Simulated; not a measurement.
# ZrSe2 monolayer (2H): modes against biaxial strain in the plane of the sheet

Aim: how do the optical modes of ZrSe2 monolayer (2H) shift and split under this strain?

Calculated with an electronic-structure code; DFT LDA, scalar-relativistic, plane waves, PAW; PAW set soft_1.

### 1. The starting structure

The cell holds 3 atoms: 1 Zr and 2 Se. Cell: a = 3.750 Å, b = 3.750 Å, c = 30.460 Å, α = 90.0°, β = 90.0°, γ = 120.0°. Vacuum lies along c. The height across the vacuum is the one that the program set for its solve, not the one typed.

### 2. Bringing the structure to rest

The cell and atoms are relaxed, since residual forces and stress would shift the frequencies. The program lengthens the typed cell of 20.0 Å along the normal to 30.5 Å, as its cut-off of the electrostatics needs, and moves no atom.

input.yaml

```yaml
crystal:
  lattice:
    - [3.75, 0.0, 0.0]
    - [-1.875, 3.2476, 0.0]
    - [0.0, 0.0, 20.0]
  atoms:
    - { symbol: Zr, position: [0.333333, 0.666667, 0.5] }
    - { symbol: Se, position: [0.666667, 0.333333, 0.58325] }
    - { symbol: Se, position: [0.666667, 0.333333, 0.41675] }
  periodic: [true, true, false]
kpoints:
  mp_grid: { grid: [9, 9, 1] }
hamiltonian:
  xc: lda
  pseudopotentials: { kind: paw, paw: { folder: soft_1 }, xc_functional: pbe }
scf:
  occupations: { method: gaussian, width: 0.02 }
output:
  forces: true
  stress: true
  eigenvalues: true
  write_density: true
  write_potential: true
  elf: true
  volumetric_format: npy
relax:
  adjacent_minimum: "off"
  f_tol: 0.005
  max_steps: 80
  cell: { stress_2d_tol: 0.02 }
```

Started as:

```console
> dft run input.yaml --threads 4 --pin off --max-ram 16384MiB --backend cpu --events-out ev --progress --plain --runs-dir out
```

Numbers of over 12 decimals in the logs are rounded to 6 here.

Log:

```text
Warning: crystal.periodic: the lattice vector that does not repeat stood 0.000° off the slab's normal, 20.000 Å along it as the deck builds it. The run solves the slab on a vector along the normal, 30.460 Å long, with every atom where it was (on the deck's vector they left 16.67 Å outside them, and the widest stretch free of ions among them is 1.67 Å). A fractional position that the run reports is one of the run's ce [...]
Warning: the atoms were moved onto the symmetric positions of the space group found under crystal.symmetry.tolerance 1.0e-5 (fractional; no operation is sought that the atoms, as they stand in a round, miss by more than twice it, and no atom is moved by as much as it), and the run uses the moved positions. Before a round's move an operation carried an atom to 5.00e-6 Å from where it should land, the largest such dist [...]
crystal.periodic: the lattice vector that does not repeat stood 0.000° off the slab's normal, 20.000 Å along it as the deck builds it. The run solves the slab on a vector along the normal, 30.460 Å long, with every atom where it was (on the deck's vector they left 16.67 Å outside them, and the widest stretch free of ions among them is 1.67 Å). A fractional position that the run reports is one of the run's cell, which [...]
Engine: dft, aarch64-unknown-linux-gnu
Pseudopotentials: kind: paw
Pseudopotential: Zr, paw, valence charge 12, recommended cutoff 420 eV (normal), soft_1/Zr.paw
Pseudopotential: Se, paw, valence charge 16, recommended cutoff 420 eV (normal), soft_1/Se.paw
Functional definition: SPW92
  exchange = slater_x
  correlation = pw_c
Crystal: 3 atoms, lattice volume = 370.957 Å³
Basis set: ecut = 420 eV, 7325 PW (Γ)
Bands: 27, of which v1, the nominal top of the filled ones, is band 22 counted from 1 (21 counted from 0)
Symmetry: 12 space group operations
Space group: P-6m2 (ITA 187), of the structure as read, at distance tolerance 7.2e-5 Å
k-points: 12 of 81 (time reversal used)
Non-local potential: Zr, projectors of the file, l = 0: 3, l = 1: 2, l = 2: 2, l = 3: 1
Non-local potential: Se, projectors of the file, l = 0: 2, l = 1: 2, l = 2: 3, l = 3: 1
PAW form: soft (Blöchl's): semilocal exchange-correlation on the pseudo side does not see the compensation charge
PAW frozen core: Zr, regenerated for the run's functional, and the local potential with it (the file was generated under x = pbe(κ = 0.804, μ = 0.219515), c = pbe(β = 0.066725))
PAW frozen core: Se, regenerated for the run's functional, and the local potential with it (the file was generated under x = pbe(κ = 0.804, μ = 0.219515), c = pbe(β = 0.066725))
PAW one-centre angular grid: Zr, 590 points (default); XC on 64 Gauss nodes
PAW one-centre angular grid: Se, 590 points (default); XC on 64 Gauss nodes
Initial density: superposition of atomic densities (neutral atoms: chi_scale 0, normalization atom)
Initial wavefunctions: pseudopotential atomic-orbital guess
Functional: x = slater, c = lda
SCF iter   1: F=—  HF=-14847.967625 eV  |F-HF|=—  |Δ(HF+E_count)|=         —  Δρ=1.82e-2  dr2=2.02e0  ethr=3.10e-3  ⟨swp⟩=14.0  Hψ=2158  notcnv=0
preconditioner: auto → Resta (q_TF=auto, 1.912 Å⁻¹)  ε∞=1.9  [insulator: Δε(μ)=1.268 eV  Ē_g=8.128 eV  σ=0.020 eV  W_gap=1.00  n_scr=18 (ndim 8)  ℏωp=7.7 eV  f_vac=0.763  D(μ)=0.00/eV (n_scr^D=0)  ε∞_Penn≈1.9  vacuum switching on, ρ_ref=4.8e-3 e/Å³]
SCF iter   2: F=—  HF=-14847.474633 eV  |F-HF|=—  |Δ(HF+E_count)|=   4.93e-1  Δρ=8.87e-3  dr2=6.71e-1  ethr=3.10e-3  ⟨swp⟩=4.2  Hψ=718  notcnv=0  defer=12
SCF iter   3: F=—  HF=-14847.387453 eV  |F-HF|=—  |Δ(HF+E_count)|=   8.72e-2  Δρ=5.35e-3  dr2=2.09e-1  ethr=1.52e-3  ⟨swp⟩=3.2  Hψ=543  notcnv=0  defer=12
SCF iter   4: F=—  HF=-14847.353795 eV  |F-HF|=—  |Δ(HF+E_count)|=   3.37e-2  Δρ=2.28e-3  dr2=2.57e-2  ethr=4.75e-4  ⟨swp⟩=2.8  Hψ=513  notcnv=0  defer=12
SCF iter   5: F=—  HF=-14847.348348 eV  |F-HF|=—  |Δ(HF+E_count)|=   5.45e-3  Δρ=4.99e-4  dr2=1.16e-3  ethr=5.85e-5  ⟨swp⟩=3.1  Hψ=530  notcnv=0  defer=12
SCF iter   6: F=—  HF=-14847.348386 eV  |F-HF|=—  |Δ(HF+E_count)|=   3.74e-5  Δρ=1.01e-4  dr2=2.42e-5  ethr=2.64e-6  ⟨swp⟩=3.1  Hψ=589  notcnv=0  defer=12
SCF iter   7: F=—  HF=-14847.348469 eV  |F-HF|=—  |Δ(HF+E_count)|=   8.33e-5  Δρ=4.31e-5  dr2=1.12e-5  ethr=5.50e-8  ⟨swp⟩=3.3  Hψ=692  notcnv=0  defer=12
SCF iter   8: F=—  HF=-14847.348466 eV  |F-HF|=—  |Δ(HF+E_count)|=   2.58e-6  Δρ=1.29e-5  dr2=6.68e-7  ethr=2.53e-8  ⟨swp⟩=2.7  Hψ=483  notcnv=0  defer=12
SCF iter   9: F=-14847.348466 eV  HF=-14847.348466 eV  |F-HF|=1.53e-8  |Δ(HF+E_count)|=   2.26e-7  Δρ=1.46e-6  dr2=6.91e-9  ethr=2.27e-10  ⟨swp⟩=24.4  Hψ=3618  notcnv=0
SCF 1 converged in 9 iterations: F = -14847.348466 eV  dr2 = 6.91e-9
  greatest PAW one-centre occupation: 1.000 electrons in one spin orbital (limit 2), on the Se atom at site 1 (counted from 0), in its partial waves of l = 2
relax step   1: F+E_penalty+E_count = -14847.34846622 eV  Δ(F+E_penalty+E_count) = +0.000e0 eV  max|allowed force component| = 3.721e-1 eV/Å  Δτ_max = 0.0000 Å  P = -4.010 N/m  Ω = 370.957 Å³  fix = [c, alpha, beta]  reactions: c -0.000 N/m  (9 SCF iters, dr2 threshold 1.00e-7 eV, accepted)
Crystal: 3 atoms, lattice volume = 343.047 Å³
Basis set: ecut = 420 eV, 6593 PW (Γ)
Initial density: handed on by an earlier stage of this run
Initial wavefunctions: those handed on with the density
iter 1 solved again at ethr=4.61e-4 eV; its pass at ethr=3.10e-3 eV (dr2=2.03e-1 eV) is discarded
SCF iter   1: F=—  HF=-14847.471802 eV  |F-HF|=—  |Δ(HF+E_count)|=         —  Δρ=3.28e-3  dr2=2.05e-1  ethr=4.61e-4  ⟨swp⟩=2.0  Hψ=2369  notcnv=0
preconditioner: auto → Resta (q_TF=auto, 1.937 Å⁻¹)  ε∞=2.0  [insulator: Δε(μ)=0.496 eV  Ē_g=7.930 eV  σ=0.020 eV  W_gap=1.00  n_scr=18 (ndim 8)  ℏωp=8.0 eV  f_vac=0.769  D(μ)=0.00/eV (n_scr^D=0)  ε∞_Penn≈2.0  vacuum switching on, ρ_ref=4.6e-3 e/Å³]
SCF iter   2: F=—  HF=-14847.455329 eV  |F-HF|=—  |Δ(HF+E_count)|=   1.65e-2  Δρ=3.00e-3  dr2=1.10e-1  ethr=4.61e-4  ⟨swp⟩=3.6  Hψ=569  notcnv=0
SCF iter   3: F=—  HF=-14847.436719 eV  |F-HF|=—  |Δ(HF+E_count)|=   1.86e-2  Δρ=6.11e-4  dr2=1.64e-3  ethr=2.51e-4  ⟨swp⟩=3.0  Hψ=540  notcnv=0  defer=4
SCF iter   4: F=—  HF=-14847.436324 eV  |F-HF|=—  |Δ(HF+E_count)|=   3.96e-4  Δρ=1.62e-4  dr2=8.99e-5  ethr=3.73e-6  ⟨swp⟩=3.7  Hψ=669  notcnv=0  defer=4
SCF iter   5: F=—  HF=-14847.436405 eV  |F-HF|=—  |Δ(HF+E_count)|=   8.11e-5  Δρ=6.93e-5  dr2=2.62e-5  ethr=2.04e-7  ⟨swp⟩=3.0  Hψ=651  notcnv=0  defer=4
[...]
SCF iter   2: F=—  HF=-14847.424950 eV  |F-HF|=—  |Δ(HF+E_count)|=   4.17e-3  Δρ=1.33e-3  dr2=1.97e-2  ethr=6.71e-5  ⟨swp⟩=3.6  Hψ=584  notcnv=0
SCF iter   3: F=—  HF=-14847.422246 eV  |F-HF|=—  |Δ(HF+E_count)|=   2.70e-3  Δρ=7.72e-4  dr2=3.06e-3  ethr=4.49e-5  ⟨swp⟩=3.3  Hψ=580  notcnv=0
SCF iter   4: F=—  HF=-14847.421620 eV  |F-HF|=—  |Δ(HF+E_count)|=   6.25e-4  Δρ=2.27e-4  dr2=2.26e-4  ethr=6.96e-6  ⟨swp⟩=2.7  Hψ=553  notcnv=0
SCF iter   5: F=—  HF=-14847.421681 eV  |F-HF|=—  |Δ(HF+E_count)|=   6.09e-5  Δρ=6.14e-5  dr2=1.26e-5  ethr=5.13e-7  ⟨swp⟩=3.1  Hψ=633  notcnv=0
SCF iter   6: F=—  HF=-14847.421685 eV  |F-HF|=—  |Δ(HF+E_count)|=   3.18e-6  Δρ=1.63e-5  dr2=7.19e-7  ethr=2.87e-8  ⟨swp⟩=3.2  Hψ=552  notcnv=0
SCF iter   7: F=-14847.421685 eV  HF=-14847.421685 eV  |F-HF|=9.92e-8  |Δ(HF+E_count)|=   1.41e-7  Δρ=2.54e-6  dr2=4.86e-8  ethr=6.82e-10  ⟨swp⟩=18.8  Hψ=3498  notcnv=0
SCF 3 converged in 7 iterations: F = -14847.421685 eV  dr2 = 4.86e-8
  Residual-converged pass: ⟨swp⟩=1.1  Hψ=373  notcnv=0  max |occ|·‖R‖ = 7.1e-9 eV (tolerance 1.0e-8 eV)  dr2=4.86e-8  dr2_onsite=1.29e-9  max |Δocc| = 3.2e-118
  greatest PAW one-centre occupation: 1.000 electrons in one spin orbital (limit 2), on the Se atom at site 2 (counted from 0), in its partial waves of l = 2
relax step   3: F+E_penalty+E_count = -14847.42168477 eV  Δ(F+E_penalty+E_count) = +1.471e-2 eV  max|allowed force component| = 5.764e-1 eV/Å  Δτ_max = 0.0982 Å  P = +0.716 N/m  Ω = 334.818 Å³  energy of the carried Pulay correction = +7.118e-4 eV  fix = [c, alpha, beta]  (7 SCF iters, dr2 threshold 3.00e-7 eV, rejected (line search))
[...]
relax step   4: F+E_penalty+E_count = -14847.46166926 eV  Δ(F+E_penalty+E_count) = -2.527e-2 eV  max|allowed force component| = 3.631e-2 eV/Å  Δτ_max = 0.0415 Å  P = -0.204 N/m  Ω = 345.339 Å³  energy of the carried Pulay correction = +4.971e-4 eV  fix = [c, alpha, beta]  reactions: c -0.000 N/m  (10 SCF iters, accepted)
[...]
relax step   5: F+E_penalty+E_count = -14847.46193724 eV  Δ(F+E_penalty+E_count) = -2.680e-4 eV  max|allowed force component| = 2.871e-3 eV/Å  Δτ_max = 0.0009 Å  P = +0.006 N/m  Ω = 344.300 Å³  energy of the carried Pulay correction = +5.180e-4 eV  fix = [c, alpha, beta]  reactions: c +0.000 N/m  (5 SCF iters, dr2 threshold 8.24e-8 eV, accepted)
Initial wavefunctions: pseudopotential atomic-orbital guess (no wavefunctions were taken with the density)
iter 1 solved again at ethr=7.52e-7 eV; its pass at ethr=3.10e-3 eV (dr2=3.31e-4 eV) is discarded
SCF iter   1: F=—  HF=-14847.461342 eV  |F-HF|=—  |Δ(HF+E_count)|=         —  Δρ=2.83e-5  dr2=4.94e-7  ethr=7.52e-7  ⟨swp⟩=6.6  Hψ=3398  notcnv=0
eigensolver tolerance schedule: the retry pair's looser diagonalisation over-reported the residual by 668.75 of it (diagonalisation noise at 0.19 of the residual, at the tolerance the schedule requests for it); recorded, not acted on — ethr = c·dr2/N_el stays at c = 1.0e-1
preconditioner: auto → Resta (q_TF=auto, 1.936 Å⁻¹)  ε∞=2.0  [insulator: Δε(μ)=0.697 eV  Ē_g=7.894 eV  σ=0.020 eV  W_gap=1.00  n_scr=18 (ndim 8)  ℏωp=8.0 eV  f_vac=0.767  D(μ)=0.00/eV (n_scr^D=0)  ε∞_Penn≈2.0  vacuum switching on, ρ_ref=4.5e-3 e/Å³]
SCF iter   2: F=—  HF=-14847.461412 eV  |F-HF|=—  |Δ(HF+E_count)|=   6.98e-5  Δρ=1.51e-5  dr2=1.84e-7  ethr=1.12e-9  ⟨swp⟩=4.5  Hψ=856  notcnv=0
SCF iter   3: F=—  HF=-14847.461412 eV  |F-HF|=—  |Δ(HF+E_count)|=   6.77e-8  Δρ=4.65e-6  dr2=1.33e-7  ethr=4.19e-10  ⟨swp⟩=2.9  Hψ=488  notcnv=0
SCF iter   4: F=—  HF=-14847.461412 eV  |F-HF|=—  |Δ(HF+E_count)|=   1.61e-8  Δρ=1.96e-6  dr2=2.58e-8  ethr=3.02e-10  ⟨swp⟩=3.0  Hψ=556  notcnv=0
SCF iter   5: F=—  HF=-14847.461412 eV  |F-HF|=—  |Δ(HF+E_count)|=   3.11e-9  Δρ=4.43e-7  dr2=8.89e-10  ethr=5.86e-11  ⟨swp⟩=2.5  Hψ=457  notcnv=0
SCF iter   6: F=—  HF=-14847.461412 eV  |F-HF|=—  |Δ(HF+E_count)|=  1.40e-10  Δρ=6.05e-8  dr2=5.76e-11  ethr=2.02e-12  ⟨swp⟩=3.4  Hψ=707  notcnv=0
SCF iter   7: F=—  HF=-14847.461412 eV  |F-HF|=—  |Δ(HF+E_count)|=  1.82e-12  Δρ=2.27e-8  dr2=4.56e-12  ethr=1.00e-12  ⟨swp⟩=1.9  Hψ=391  notcnv=0
SCF iter   8: F=-14847.461412 eV  HF=-14847.461412 eV  |F-HF|=6.00e-11  |Δ(HF+E_count)|=  8.37e-11  Δρ=4.49e-9  dr2=1.76e-13  ethr=1.00e-12  ⟨swp⟩=11.2  Hψ=2077  notcnv=0
SCF 6 converged in 8 iterations: F = -14847.461412 eV  dr2 = 1.76e-13
relax step   6: F+E_penalty+E_count = -14847.46141193 eV  Δ(F+E_penalty+E_count) = +5.253e-4 eV  max|allowed force component| = 2.796e-3 eV/Å  Δτ_max = 0.0000 Å  P = +0.006 N/m  Ω = 344.300 Å³  fix = [c, alpha, beta]  reactions: c +0.000 N/m  stress off target by 5.70e-3 N/m on what of the cell is left free  SCF on the basis re-selected at this cell (its energy is not comparable with the rows above)  (8 SCF iters)
basis re-selected at this cell: Δ(F+E_penalty+E_count) = +5.253e-4 eV, ΔP = +0.000 N/m vs the last step (what re-selecting the basis moved, of the pressure what is left beyond the Pulay correction that the steps carried, after the strain that the cell walked since its last selection, with what the two solves' SCF thresholds leave and, on support functions, any second-order correction that the steps lacked; it is no measure of the basis error at this ecutwfc). The dense FFT grid was sized anew with the basis: this SCF ran on 25×25×216 points, the steps before it on 27×27×216, so part of this shift can come from that change (see relax.cell in the input reference). [rest of the remark cut]
SCF converged after 8 iterations
Free energy (F): -14847.461412 eV
Harris-Foulkes:  -14847.461412 eV  (|F-HF|=6.00e-11)
Internal energy: -14847.461412 eV  (E = F + TS)
E sigma→0 (E₀):  -14847.461412 eV
Fermi energy:    -6.125244 eV
--- Per-component energies (eV) ---
  E_band       = -1538.529830
  E_kinetic    = 540.966032
  E_local      = -97098.979477  (includes V_loc(G=0)·N_el)
  E_nonlocal   = -623.145946
  E_hartree    = 48246.756930
  E_xc         = -324.156289
  E_vxc        = -364.959078  (∫ρ·V_xc dr)
  E_paw        = -6950.342518  (= ΣΔE_a)
  E_vpaw       = -485.924342  (= ΣTr[D̂ρ^β])
  E_aug_tail   = -0.000785  (compensation charges beyond the density's cutoff)
  E_ewald      = 41356.635522
  E_core_change = 4.805120  (= ΣΔE_core)
  E_smearing   = -0.000000  (= −TS)
  E_closure    = 0.000000  (closes the sum)
  Σ components = -14847.461412   (vs F -14847.461412, Δ=0.00e0)
--- Forces (eV/Å), atoms counted from 1 ---
  atom   1  Zr     0.00000000    -0.00000000     0.00000000
  atom   2  Se     0.00000000    -0.00000000    -0.00279574
  atom   3  Se     0.00000000     0.00000000     0.00279574
  max |Σ_I F_I| component: 7.86e-17 eV/Å
--- 2D stress c σ (N/m, compression-positive) ---
        0.005704       0.000000       0.000000
        0.000000       0.005704       0.000000
        0.000000       0.000000       0.000000
  P = ½ c Tr σ = 0.0057 N/m
--- Band table (eV; the first three rows and the last of 12) ---
  k-point 0: bands = [... 18 lower, -7.6762, -6.9924, -6.6989, -6.6989, -4.5593, -2.7212, -2.7212, -2.6091, ... 1 higher]
  k-point 1: bands = [... 18 lower, -7.5607, -7.4792, -6.9316, -6.5477, -4.7454, -2.8855, -2.8766, -2.7219, ... 1 higher]
  k-point 2: bands = [... 18 lower, -8.2493, -7.4083, -7.2742, -6.6866, -5.3163, -2.9275, -2.8972, -2.7151, ... 1 higher]
  k-point 11: bands = [... 18 lower, -9.1003, -8.7949, -8.0692, -7.1707, -4.9848, -3.5510, -1.8284, -1.6915, ... 1 higher]
--- Relaxed structure (5 steps of the walk, 4 accepted, 1 SCFs on fresh bases) ---
  F+E_penalty+E_count = -14847.46141193 eV   max|allowed force component| = 2.796e-3 eV/Å   (the final SCF, on the basis selected at the relaxed cell)
  cell:  # Å, volume = 344.3002 Å³
    - [3.612754, 0.0, 0.0]
    - [-1.806377, 3.128736, 0.0]
    - [0.0, 0.0, 30.46]
  atoms:
    - { symbol: Zr, position: [0.333333, 0.666667, 0.328299] }
    - { symbol: Se, position: [0.666667, 0.333333, 0.383221] }
    - { symbol: Se, position: [0.666667, 0.333333, 0.273378] }
```

The job ended after 24 s (4 threads of Arm Neoverse V1, shared host; peak memory 0.7 GiB).

The steps of the relaxation:

```csv
step,energy less that of the first step (eV),largest force component (eV/Å),volume (Å³)
1,0.0000,0.3721,370.96
2,-0.0879,0.6069,343.05
3,-0.0732,0.5764,334.82
4,-0.1132,0.0363,345.34
5,-0.1135,0.0029,344.30
6*,-0.1129,0.0028,344.30
```

Relaxation steps marked * repeat the geometry before them on a plane-wave basis chosen anew for their cell, so energy and pressure can jump there. Relaxation step 3 was tried and not accepted.

Forces are held to the 12 operations that the run works with; a distortion that breaks them can't arise in this run.

```csv
cell as run,before,after,change
a (Å),3.750,3.613,-3.7 %
b (Å),3.750,3.613,-3.7 %
```

Final coordinates:

```xyz
3
Lattice="3.6128 0.0000 0.0000 -1.8064 3.1287 0.0000 0.0000 0.0000 30.4600" Properties=species:S:1:pos:R:3
Zr    0.0000    2.0858   10.0000
Se    1.8064    1.0429   11.6729
Se    1.8064    1.0429    8.3271
```

This step gave:

```yaml
gap_on_the_k_mesh: 0.6967 eV
area_per_atom: 3.768 Å²
```

Valence density in the ac plane at fractional y = 0.333, with atoms of Se within 0.2 Å of it. It is the smooth field of the valence electrons, not physical close to the nuclei.

Ten steps, logarithmic in the rise over the least value, from '_' (0 e/Å³) to '@' (22 e/Å³), each cell a mean:
```
____________________________
____________________________
____________________________
____________________________
____________________________
____________________________
____________________________
____________________________
____________________________
____________________________
____________________________
____________________________
____________________________
________________......______
..______....--==%%@@@@**--::
............::::======--::..
............::::------::::..
..______..::--==%%@@@@**--::
______________..........____
____________________________
____________________________
____________________________
____________________________
____________________________
```
Columns run along a (3.6 Å), rows up along c (30.5 Å). Atoms in or near the plane, at fractional coordinates: Se at (0.67, 0.38), Se at (0.67, 0.27).

ELF in the ac plane at fractional y = 0.333, with atoms of Se within 0.2 Å of it. It is the smooth field of the valence electrons, not physical close to the nuclei.

Ten even steps from '_' (0.00) to '@' (0.78), each cell a mean:
```
____________________________
____________________________
____________________________
____________________________
____________________________
____________________________
____________________________
____________________________
____________________________
____________________________
____________________________
____________________________
________________........____
::______..==**%%@@@@@@%%##++
##--..::**@@@@@@**++++%%@@@@
--::::::--++**##******####**
--::::::--==**************++
##--..::**@@@@@@**==++%%@@@@
--______::==##%%@@@@@@@@%%**
______________..........____
____________________________
____________________________
____________________________
____________________________
```
Columns run along a (3.6 Å), rows up along c (30.5 Å). Atoms in or near the plane, at fractional coordinates: Se at (0.67, 0.38), Se at (0.67, 0.27).

Electrostatic potential energy in the ac plane at fractional y = 0.333, with atoms of Se within 0.2 Å of it. With pseudopotentials it is smooth inside the atoms' cores, unlike the true potential.

Values in eV, 24 rows by 14 columns, each cell a mean:
```
  0   0   0   0   0   0   0   0   0   0   0   0   0   0
  0   0   0   0   0   0   0   0   0   0   0   0   0   0
  0   0   0   0   0   0   0   0   0   0   0   0   0   0
  0   0   0   0   0   0   0   0   0   0   0   0   0   0
  0   0   0   0   0   0   0   0   0   0   0   0   0   0
  0   0   0   0   0   0   0   0   0   0   0   0   0   0
  0   0   0   0   0   0   0   0   0   0   0   0   0   0
  0   0   0   0   0   0   0   0   0   0   0   0   0   0
  0   0   0   0   0   0   0   0   0   0   0   0   0   0
  0   0   0   0   0   0   0   0   0   0   0   0   0   0
  0   0   0   0   0   0   0   0   0   0   0   0   0   0
  0   0   0   0   0   0   0   0   0   0   0   0   0   0
  0   0   0   0   0   0   0   0   0   0   0   0   0   0
 -1   0   0   0   0  -1  -1  -2  -3  -3  -3  -2  -2  -1
 -4  -2  -2  -2  -3  -8 -15 -17 -10  -7  -8 -16 -17 -11
 -9 -10 -11 -11  -9  -8 -10 -11 -12 -11 -12 -12 -10  -8
 -9 -11 -12 -12 -10  -9  -9 -10 -11 -11 -11 -11  -9  -8
 -5  -3  -2  -2  -4  -8 -16 -18 -10  -7  -8 -16 -18 -12
 -1   0   0   0  -1  -1  -2  -3  -4  -5  -5  -3  -2  -1
  0   0   0   0   0   0   0   0   0   0   0   0   0   0
  0   0   0   0   0   0   0   0   0   0   0   0   0   0
  0   0   0   0   0   0   0   0   0   0   0   0   0   0
  0   0   0   0   0   0   0   0   0   0   0   0   0   0
  0   0   0   0   0   0   0   0   0   0   0   0   0   0
```
Columns run along a (3.6 Å; values clipped at the 3rd and 97th percentile), rows up along c (30.5 Å). Atoms in or near the plane, at fractional coordinates: Se at (0.67, 0.38), Se at (0.67, 0.27).

(Part 1 of 3 ends here.)

[Logs are printed without paths, hosts, clocks, repeated set-up lines and the standing remarks that a program may print on its own settings, such as how far it seeks lower states.]

[Hosts, paths, dates, database ids (printed as entryN), source tags and the programs' standing remarks are cut or masked in the printed files.]
